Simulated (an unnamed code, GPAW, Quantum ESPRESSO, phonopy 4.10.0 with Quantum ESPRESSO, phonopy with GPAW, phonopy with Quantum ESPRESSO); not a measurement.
# BaBe3 (Pm-3m): frozen phonons in the unit cell

Is this structure of BaBe3 (Pm-3m) stable at the zone centre, and do the programs agree?

Program: Quantum ESPRESSO 7.5. Level of theory: DFT LDA, plane waves, GBRV ultrasoft pseudopotentials (first level). Results are calculated unless marked as measured.

The structure was built from a prototype and need not be the compound's stable phase.

### 1. The starting structure

The structure is cubic, space group Pm-3m (No. 221). The conventional cell has a = 4.371 Å, b = 4.371 Å, c = 4.371 Å, α = 90.00°, β = 90.00°, γ = 90.00°. Ba has 12 Be at 3.09 Å nearest. Be has 4 Ba at 3.09 Å and 8 Be at 3.09 Å nearest. Farther neighbours are not listed.

### 2. A probe with smearing

A cheap run with smearing and empty bands tells whether the crystal has a gap, which sets the smearing width and the k meshes later on.

This step: DFT LDA, scalar-relativistic, plane waves, PAW; PAW set soft_1 (unnamed code).

input.yaml

```yaml
crystal:
  lattice:
    - [4.37116126, 0.0, 0.0]
    - [0.0, 4.37116126, 0.0]
    - [0.0, 0.0, 4.37116126]
  atoms:
    - { symbol: Ba, position: [0.0, 0.0, 0.0] }
    - { symbol: Be, position: [0.0, 0.5, 0.5] }
    - { symbol: Be, position: [0.5, 0.0, 0.5] }
    - { symbol: Be, position: [0.5, 0.5, 0.0] }
kpoints:
  mp_grid: { grid: [4, 4, 4] }
hamiltonian:
  xc: lda
  pseudopotentials: { kind: paw, paw: { folder: soft_1 }, xc_functional: pbe }
scf:
  occupations: { method: gaussian, width: 0.1 }
output:
  forces: true
  stress: true
  eigenvalues: true
```

Launch:

```
$ dft run input.yaml --threads 4 --pin off --max-ram 9216MiB --backend cpu --events-out ev --progress --plain --runs-dir out
```

Numbers of over 12 decimals in the logs are rounded to 6 here.

What it wrote:

```text
Engine: dft, x86_64-unknown-linux-gnu
Pseudopotentials: kind: paw
Pseudopotential: Ba, paw, valence charge 10, recommended cutoff 420 eV (normal), soft_1/Ba.paw
Pseudopotential: Be, paw, valence charge 2, recommended cutoff 420 eV (normal), soft_1/Be.paw
Functional definition: SPW92
  exchange = slater_x
  correlation = pw_c
Crystal: 4 atoms, lattice volume = 83.520 Å³
Basis set: ecut = 420 eV, 1647 PW (Γ)
Bands: 12, of which v1, the nominal top of the filled ones, is band 8 counted from 1 (7 counted from 0)
Symmetry: 48 space group operations
Space group: Pm-3m (ITA 221), of the structure as read, at distance tolerance 4.4e-5 Å
k-points: 10 of 64
Non-local potential: Ba, projectors of the file, l = 0: 3, l = 1: 2, l = 2: 2, l = 3: 2
Non-local potential: Be, projectors of the file, l = 0: 2, l = 1: 2, l = 2: 1
PAW form: soft (Blöchl's): semilocal exchange-correlation on the pseudo side does not see the compensation charge
[...]
E_smearing   = -0.037929  (= −TS)
  E_closure    = 0.000000  (closes the sum)
  Σ components = -6038.929787   (vs F -6038.929787, Δ=0.00e0)
--- Forces (eV/Å), atoms counted from 1 ---
  atom   1  Ba     0.00000000     0.00000000     0.00000000
  atom   2  Be     0.00000000     0.00000000     0.00000000
  atom   3  Be     0.00000000    -0.00000000     0.00000000
  atom   4  Be     0.00000000    -0.00000000    -0.00000000
  max |Σ_I F_I| component: 3.95e-30 eV/Å
--- Stress (GPa, compression-positive) ---
       -1.760309       0.000000       0.000000
       -0.000000      -1.760309       0.000000
        0.000000       0.000000      -1.760309
  P = ⅓ Tr σ = -1.7603 GPa (-17.603 kbar)
--- Band table (eV; the first three rows and the last of 10) ---
  k-point 0: bands = [... 4 lower, 0.1518, 4.9614, 4.9614, 6.3684, 6.3684, 6.3684, 9.3347, 9.3347]
  k-point 1: bands = [... 4 lower, 0.7824, 3.9968, 5.2143, 5.9522, 5.9522, 7.3021, 8.2731, 8.4718]
  k-point 2: bands = [... 4 lower, 2.0865, 2.3881, 5.5083, 5.5083, 5.6050, 7.3609, 8.5375, 8.5375]
  k-point 9: bands = [... 4 lower, 3.4197, 3.4197, 3.4197, 3.9232, 6.5622, 6.5622, 6.5622, 12.0622]
[key lines of the parts left out:]
SCF converged after 7 iterations
Free energy (F): -6038.929787 eV
Fermi energy:    5.859752 eV
```

Wall time 1.1 s (4 threads of Intel Xeon at 2.50GHz (Skylake/Cascade Lake), shared host); peak memory 0.33 GiB; 2.5 s of CPU time.

Numbers from this step:

```
pressure          : -1.760 GPa
volume per atom   : 20.88 Å³
gap on the k-mesh : 0 eV
```

No gap opens on this mesh, so smearing is kept; the start stands at -1.8 GPa.

### 3. Relaxing the cell, Quantum ESPRESSO LDA

A level has its own equilibrium cell, which is sought here; levels that aren't relaxed below take the first one's cell. Plane waves with GBRV ultrasoft potentials: the basis doesn't move with the atoms and converges with the cutoff.

This step: DFT LDA, plane waves, GBRV ultrasoft pseudopotentials (Quantum ESPRESSO 7.5).

relax.py

```python
import os
import numpy as np
from ase.io import read, write
from ase.calculators.espresso import Espresso, EspressoProfile
from ase.constraints import FixSymmetry
from ase.optimize import BFGS
from ase.filters import FrechetCellFilter

def calculator(label):
    return Espresso(profile=EspressoProfile(command='mpirun -n 4 pw.x -nk 4', pseudo_dir=os.path.abspath('pseudo')), directory=label,
                    pseudopotentials={'Ba': 'Ba.upf', 'Be': 'Be.upf'}, kpts=(10, 10, 10),
                    input_data=dict(ecutwfc=61.0, ecutrho=366.0, occupations='smearing', smearing='fd', degauss=0.00735, conv_thr=1e-10,
                                    mixing_beta=0.7, electron_maxstep=200, tprnfor=True, tstress=True, disk_io='none'))

atoms = read('POSCAR')
atoms.set_constraint(FixSymmetry(atoms, symprec=1e-3))
atoms.calc = calculator('relax')
opt = BFGS(FrechetCellFilter(atoms), trajectory='relax.traj')
if not opt.run(fmax=0.002, steps=80):
    raise RuntimeError('relaxation not converged')
print('cell', atoms.cell.cellpar().round(4), 'volume per atom', round(atoms.get_volume() / len(atoms), 4))
```

POSCAR

```
Ba Be
 1.0000000000000000
     4.3711612600000000    0.0000000000000000    0.0000000000000000
     0.0000000000000000    4.3711612600000000    0.0000000000000000
     0.0000000000000000    0.0000000000000000    4.3711612600000000
 Ba  Be 
   1   3
Direct
  0.0000000000000000  0.0000000000000000  0.0000000000000000
  0.0000000000000000  0.5000000000000000  0.5000000000000000
  0.5000000000000000  0.0000000000000000  0.5000000000000000
  0.5000000000000000  0.5000000000000000  0.0000000000000000
```

Launch:

```
$ python relax.py
```

What it wrote:

```text
[clock times left out]
Step          Energy          fmax
BFGS:    0    -2094.443227        0.184522
BFGS:    1    -2094.444645        0.176638
BFGS:    2    -2094.459647        0.004777
BFGS:    3    -2094.459664        0.000110
cell [ 4.3059  4.3059  4.3059 90.     90.     90.    ] volume per atom 19.9591
```

Step by step:

| step | energy less that of the first step (eV) | volume (Å³) |
| --- | --- | --- |
| 1 | 0.0000 | 83.52 |
| 2 | -0.0014 | 83.36 |
| 3 | -0.0164 | 79.74 |
| 4 | -0.0164 | 79.84 |

| conventional cell, symmetrised | before | after | change |
| --- | --- | --- | --- |
| a (Å) | 4.371 | 4.306 | -1.5 % |
| b (Å) | 4.371 | 4.306 | -1.5 % |
| c (Å) | 4.371 | 4.306 | -1.5 % |
| volume (Å³/atom) | 20.88 | 19.96 | -4.4 % |

Final coordinates:

```
CELL_PARAMETERS angstrom
4.30593 0.00000 0.00000
0.00000 4.30593 0.00000
0.00000 0.00000 4.30593
ATOMIC_POSITIONS crystal
Ba 0.00000 0.00000 0.00000
Be 0.00000 0.50000 0.50000
Be 0.50000 0.00000 0.50000
Be 0.50000 0.50000 0.00000
```

Numbers from this step:

```yaml
volume_per_atom: 19.96 Å³
```

The cutoff is raised for this step, since the stress converges more slowly than the forces and a low one would shrink the cell.

### 4. Forces on displaced atoms, Quantum ESPRESSO LDA (own cell)

At the zone centre all cells move alike, so single atoms of the unit cell are moved, by 0.02 Å along the few directions that symmetry leaves unlike.

forces.py

```python
import os
import numpy as np
from ase.io import read, write
from ase.calculators.espresso import Espresso, EspressoProfile
from glob import glob

def calculator(label):
    return Espresso(profile=EspressoProfile(command='mpirun -n 4 pw.x -nk 4', pseudo_dir=os.path.abspath('pseudo')), directory=label,
                    pseudopotentials={'Ba': 'Ba.upf', 'Be': 'Be.upf'}, kpts=(10, 10, 10),
                    input_data=dict(ecutwfc=45.0, ecutrho=270.0, occupations='smearing', smearing='fd', degauss=0.00735, conv_thr=1e-10,
                                    mixing_beta=0.7, electron_maxstep=200, tprnfor=True, tstress=False, disk_io='none'))

forces = []
for name in sorted(glob('POSCAR-*')):
    atoms = read(name, format='vasp')
    atoms.calc = calculator(name.replace('POSCAR', 'disp'))
    forces.append(atoms.get_forces())
    print(name, 'energy', round(atoms.get_potential_energy(), 6), 'eV  largest force', round(float(abs(forces[-1]).max()), 5), 'eV/A', flush=True)
np.save('forces.npy', np.array(forces))
```

POSCAR

```
Ba Be
 1.0000000000000000
     4.3059309000000008    0.0000000000000000    0.0000000000000000
     0.0000000000000000    4.3059309000000008    0.0000000000000000
     0.0000000000000000    0.0000000000000000    4.3059309000000008
 Ba  Be 
   1   3
Direct
  0.0000000000000000  0.0000000000000000  0.0000000000000000
  0.0000000000000000  0.5000000000000000  0.5000000000000000
  0.5000000000000000  0.0000000000000000  0.5000000000000000
  0.5000000000000000  0.5000000000000000  0.0000000000000000
```

displace.py

```python
import phonopy
from phonopy.interface.calculator import read_crystal_structure, write_supercells_with_displacements

cell, info = read_crystal_structure('POSCAR', interface_mode='vasp')
ph = phonopy.Phonopy(cell, supercell_matrix=[1, 1, 1], primitive_matrix='P')
ph.generate_displacements(distance=0.02)
write_supercells_with_displacements('vasp', ph.supercell, ph.supercells_with_displacements)
ph.save('phonopy_disp.yaml')
print(len(ph.supercells_with_displacements), 'displaced supercells of', len(ph.supercell), 'atoms')
```

Launch:

```
$ python displace.py
$ python forces.py
```

What it wrote:

```text
POSCAR-001 energy -2094.455673 eV  largest force 0.11447 eV/A
POSCAR-002 energy -2094.457008 eV  largest force 0.04288 eV/A
```

The largest force components lie between 0.043 and 0.11 eV/Å. The forces are taken at 45 Ry, well under the cutoff of the relaxation, so they carry a larger basis error.

### 5. From forces to phonons, Quantum ESPRESSO LDA (own cell)

Forces over shifts give the constants, symmetry fills in the rest, and the drift of the forces is removed so that the acoustic modes vanish at Γ.

phonons.py

```python
import numpy as np
import phonopy

ph = phonopy.load('phonopy_disp.yaml', produce_fc=False, is_nac=False)
f = np.load('forces.npy')
ph.forces = f - f.mean(axis=1, keepdims=True)
ph.produce_force_constants()
ph.symmetrize_force_constants()
ph.run_qpoints([[0, 0, 0]])
print('THz', np.round(ph.qpoints.frequencies[0], 3))
ph.set_irreps([0, 0, 0], degeneracy_tolerance=0.05)
ph.show_irreps()
```

Launch:

```
$ python phonons.py
```

What it wrote:

```text
THz [-10.239 -10.239 -10.239  -0.      0.      0.      7.434   7.434   7.434
   8.549   8.549   8.549]

-------------------------------
  Irreducible representations
-------------------------------
q-point: [0. 0. 0.]
Point group: m-3m
Point group at q-point: m-3m

Original rotation matrices:

     1         2         3         4         5         6
 --------  --------  --------  --------  --------  --------
  1  0  0  -1  0  0   0 -1  0   0  1  0  -1  0  0   1  0  0
  0  1  0   0 -1  0   1  0  0  -1  0  0   0 -1  0   0  1  0
  0  0  1   0  0 -1   0  0  1   0  0 -1   0  0  1   0  0 -1

     7         8         9        10        11        12
 --------  --------  --------  --------  --------  --------
  0  1  0   0 -1  0   1  0  0  -1  0  0   0 -1  0   0  1  0
 -1  0  0   1  0  0   0 -1  0   0  1  0  -1  0  0   1  0  0
  0  0  1   0  0 -1   0  0 -1   0  0  1   0  0 -1   0  0  1

    13        14        15        16        17        18
 --------  --------  --------  --------  --------  --------
 -1  0  0   1  0  0   0  1  0   0 -1  0   0  0  1   0  0 -1
  0  1  0   0 -1  0   1  0  0  -1  0  0   1  0  0  -1  0  0
  0  0 -1   0  0  1   0  0 -1   0  0  1   0  1  0   0 -1  0

    19        20        21        22        23        24
 --------  --------  --------  --------  --------  --------
  0  0  1   0  0 -1   0  0  1   0  0 -1   0  0  1   0  0 -1
  0 -1  0   0  1  0  -1  0  0   1  0  0   0  1  0   0 -1  0
  1  0  0  -1  0  0   0 -1  0   0  1  0  -1  0  0   1  0  0

    25        26        27        28        29        30
 --------  --------  --------  --------  --------  --------
  0  0 -1   0  0  1   0  0 -1   0  0  1   0  0 -1   0  0  1
  1  0  0  -1  0  0   0 -1  0   0  1  0  -1  0  0   1  0  0
  0 -1  0   0  1  0  -1  0  0   1  0  0   0  1  0   0 -1  0

    31        32        33        34        35        36
 --------  --------  --------  --------  --------  --------
  0  0 -1   0  0  1   0  1  0   0 -1  0   1  0  0  -1  0  0
[...]
37        38        39        40        41        42
 --------  --------  --------  --------  --------  --------
[...]
43        44        45        46        47        48
 --------  --------  --------  --------  --------  --------
[...]
Transformation matrix:

 1.000  0.000  0.000
 0.000  1.000  0.000
 0.000  0.000  1.000

Rotation matrices after transformation matrix:

     E         i        C4        S4       C4^2       sgh
 --------  --------  --------  --------  --------  --------
[...]
C4        S4       C4^2       sgh       C2        sgd
 --------  --------  --------  --------  --------  --------
[...]
C4^2       sgh       C2        sgd       C3        S6
 --------  --------  --------  --------  --------  --------
[...]
C2        sgd       C3        S6        C4        S4
 --------  --------  --------  --------  --------  --------
[...]
C3        S6        C2        sgd       C3        S6
 --------  --------  --------  --------  --------  --------
[...]
C4        S4        C3        S6        C4        S4
 --------  --------  --------  --------  --------  --------
[...]
0  1  0   0 -1  0   0  0  1   0  0 -1   0  0  1   0  0 -1
  1  0  0  -1  0  0   1  0  0  -1  0  0   0 -1  0   0  1  0

    C3        S6        C2        sgd       C3        S6
 --------  --------  --------  --------  --------  --------
  0 -1  0   0  1  0  -1  0  0   1  0  0   0 -1  0   0  1  0
  0  0  1   0  0 -1   0  0  1   0  0 -1   0  0 -1   0  0  1
 -1  0  0   1  0  0   0  1  0   0 -1  0   1  0  0  -1  0  0

    C2        sgd       C3        S6        C4        S4
 --------  --------  --------  --------  --------  --------
 -1  0  0   1  0  0   0  1  0   0 -1  0   1  0  0  -1  0  0
  0  0 -1   0  0  1   0  0 -1   0  0  1   0  0 -1   0  0  1
  0 -1  0   0  1  0  -1  0  0   1  0  0   0  1  0   0 -1  0

Character table:

  1 ( -10.239): T1u
    ( 3,   0.0) ( 3, 180.0) ( 1,   0.0) ( 1, 180.0) ( 1, 180.0) ( 1,   0.0)
    ( 1,   0.0) ( 1, 180.0) ( 1, 180.0) ( 1,   0.0) ( 1, 180.0) ( 1,   0.0)
    ( 1, 180.0) ( 1,   0.0) ( 1, 180.0) ( 1,   0.0) ( 0,   0.0) ( 0,   0.0)
    ( 1, 180.0) ( 1,   0.0) ( 0,   0.0) ( 0,   0.0) ( 1,   0.0) ( 1, 180.0)
    ( 0,   0.0) ( 0,   0.0) ( 1, 180.0) ( 1,   0.0) ( 0,   0.0) ( 0,   0.0)
    ( 1,   0.0) ( 1, 180.0) ( 0,   0.0) ( 0,   0.0) ( 1,   0.0) ( 1, 180.0)
    ( 0,   0.0) ( 0,   0.0) ( 1, 180.0) ( 1,   0.0) ( 0,   0.0) ( 0,   0.0)
    ( 1, 180.0) ( 1,   0.0) ( 0,   0.0) ( 0,   0.0) ( 1,   0.0) ( 1, 180.0)

  4 (  -0.000): T1u
    ( 3,   0.0) ( 3, 180.0) ( 1,   0.0) ( 1, 180.0) ( 1, 180.0) ( 1,   0.0)
    ( 1,   0.0) ( 1, 180.0) ( 1, 180.0) ( 1,   0.0) ( 1, 180.0) ( 1,   0.0)
    ( 1, 180.0) ( 1,   0.0) ( 1, 180.0) ( 1,   0.0) ( 0,   0.0) ( 0,   0.0)
    ( 1, 180.0) ( 1,   0.0) ( 0,   0.0) ( 0,   0.0) ( 1,   0.0) ( 1, 180.0)
    ( 0,   0.0) ( 0,   0.0) ( 1, 180.0) ( 1,   0.0) ( 0,   0.0) ( 0,   0.0)
    ( 1,   0.0) ( 1, 180.0) ( 0,   0.0) ( 0,   0.0) ( 1,   0.0) ( 1, 180.0)
    ( 0,   0.0) ( 0,   0.0) ( 1, 180.0) ( 1,   0.0) ( 0,   0.0) ( 0,   0.0)
    ( 1, 180.0) ( 1,   0.0) ( 0,   0.0) ( 0,   0.0) ( 1,   0.0) ( 1, 180.0)

  7 (   7.434): T2u
[...]
10 (   8.549): T1u
    ( 3,   0.0) ( 3, 180.0) ( 1,   0.0) ( 1, 180.0) ( 1, 180.0) ( 1,   0.0)
    ( 1,   0.0) ( 1, 180.0) ( 1, 180.0) ( 1,   0.0) ( 1, 180.0) ( 1,   0.0)
    ( 1, 180.0) ( 1,   0.0) ( 1, 180.0) ( 1,   0.0) ( 0,   0.0) ( 0,   0.0)
    ( 1, 180.0) ( 1,   0.0) ( 0,   0.0) ( 0,   0.0) ( 1,   0.0) ( 1, 180.0)
    ( 0,   0.0) ( 0,   0.0) ( 1, 180.0) ( 1,   0.0) ( 0,   0.0) ( 0,   0.0)
    ( 1,   0.0) ( 1, 180.0) ( 0,   0.0) ( 0,   0.0) ( 1,   0.0) ( 1, 180.0)
    ( 0,   0.0) ( 0,   0.0) ( 1, 180.0) ( 1,   0.0) ( 0,   0.0) ( 0,   0.0)
    ( 1, 180.0) ( 1,   0.0) ( 0,   0.0) ( 0,   0.0) ( 1,   0.0) ( 1, 180.0)
```

Worked out from the results:

| Quantity | Value |
| --- | --- |
| highest optical zone-centre mode (no LO-TO term) | 285.2 cm⁻¹ |
| lowest optical zone-centre mode | -341.6 cm⁻¹ |

No LO-TO term; unit eigenvectors of the mass-weighted matrix. The modes at Γ (shares of kinetic energy by element, %) (negative means imaginary):

```
mode  frequency (cm⁻¹)  symmetry  Ba %  Be %
   1            -341.6       T1u     1    99
   2            -341.6       T1u     1    99
   3            -341.6       T1u     1    99
   4               0.0       T1u    84    16
   5               0.0       T1u    84    16
   6               0.0       T1u    84    16
   7             248.0       T2u     0   100
   8             248.0       T2u     0   100
   9             248.0       T2u     0   100
  10             285.2       T1u    15    85
  11             285.2       T1u    15    85
  12             285.2       T1u    15    85
```

Displacements in mode 2 (-341.6 cm⁻¹), the largest set to 1:
```
Ba1  0.00 -0.03  0.02
Be2  0.00 -0.29  0.21
Be3  0.00  1.00  0.21
Be4  0.00 -0.29 -0.74
```

Displacements in mode 12 (285.2 cm⁻¹), the largest set to 1:
```
Ba1  0.03  0.00 -0.16
Be2 -0.08 -0.01  1.00
Be3 -0.17  0.00  1.00
Be4 -0.17 -0.01  0.50
```

The lowest optical mode at Γ is imaginary, 342i cm⁻¹.

### 6. Displaced cells, GPAW LDA

Plane waves don't move with the atoms and converge with the cutoff; the PAW setups add fixed atomic parts.

This step: DFT LDA, scalar-relativistic, plane waves, GPAW PAW setups (GPAW 26.7.0).

forces.py

```python
import os
import numpy as np
from ase.io import read, write
from gpaw import GPAW, PW, FermiDirac
from glob import glob
from ase.parallel import parprint, world

def calculator(label):
    return GPAW(mode=PW(650), xc='LDA', kpts={'size': (10, 10, 10), 'gamma': True}, occupations=FermiDirac(0.1),
                convergence={'forces': 1e-4, 'density': 1e-7}, maxiter=200, txt=label + '.txt')

forces = []
for name in sorted(glob('POSCAR-*')):
    atoms = read(name, format='vasp')
    atoms.calc = calculator(name.replace('POSCAR', 'disp'))
    forces.append(atoms.get_forces())
    parprint(name, 'energy', round(atoms.get_potential_energy(), 6), 'eV  largest force', round(float(abs(forces[-1]).max()), 5), 'eV/A', flush=True)
if world.rank == 0:
    np.save('forces.npy', np.array(forces))
```

POSCAR is that of step 4.

displace.py is that of step 4.

Launch:

```
$ python displace.py
$ mpirun -n 4 gpaw python forces.py
```

What it wrote:

```text
POSCAR-001 energy -9.476965 eV  largest force 0.11641 eV/A
POSCAR-002 energy -9.478239 eV  largest force 0.04271 eV/A
```

Numbers from this step:

* net force left over, by displaced cell: 0, 0 eV/Å

The largest force components lie between 0.043 and 0.12 eV/Å.

[end of part 1 of 2]

[Host names and launcher messages were left out of these logs when they were recorded.]

[Logs are printed without paths, hosts, clocks, repeated set-up lines and the standing remarks that a program may print on its own settings, such as how far it seeks lower states.]

[Hosts, paths, dates, database ids (printed as entryN), source tags and the programs' standing remarks are cut or masked in the printed files.]
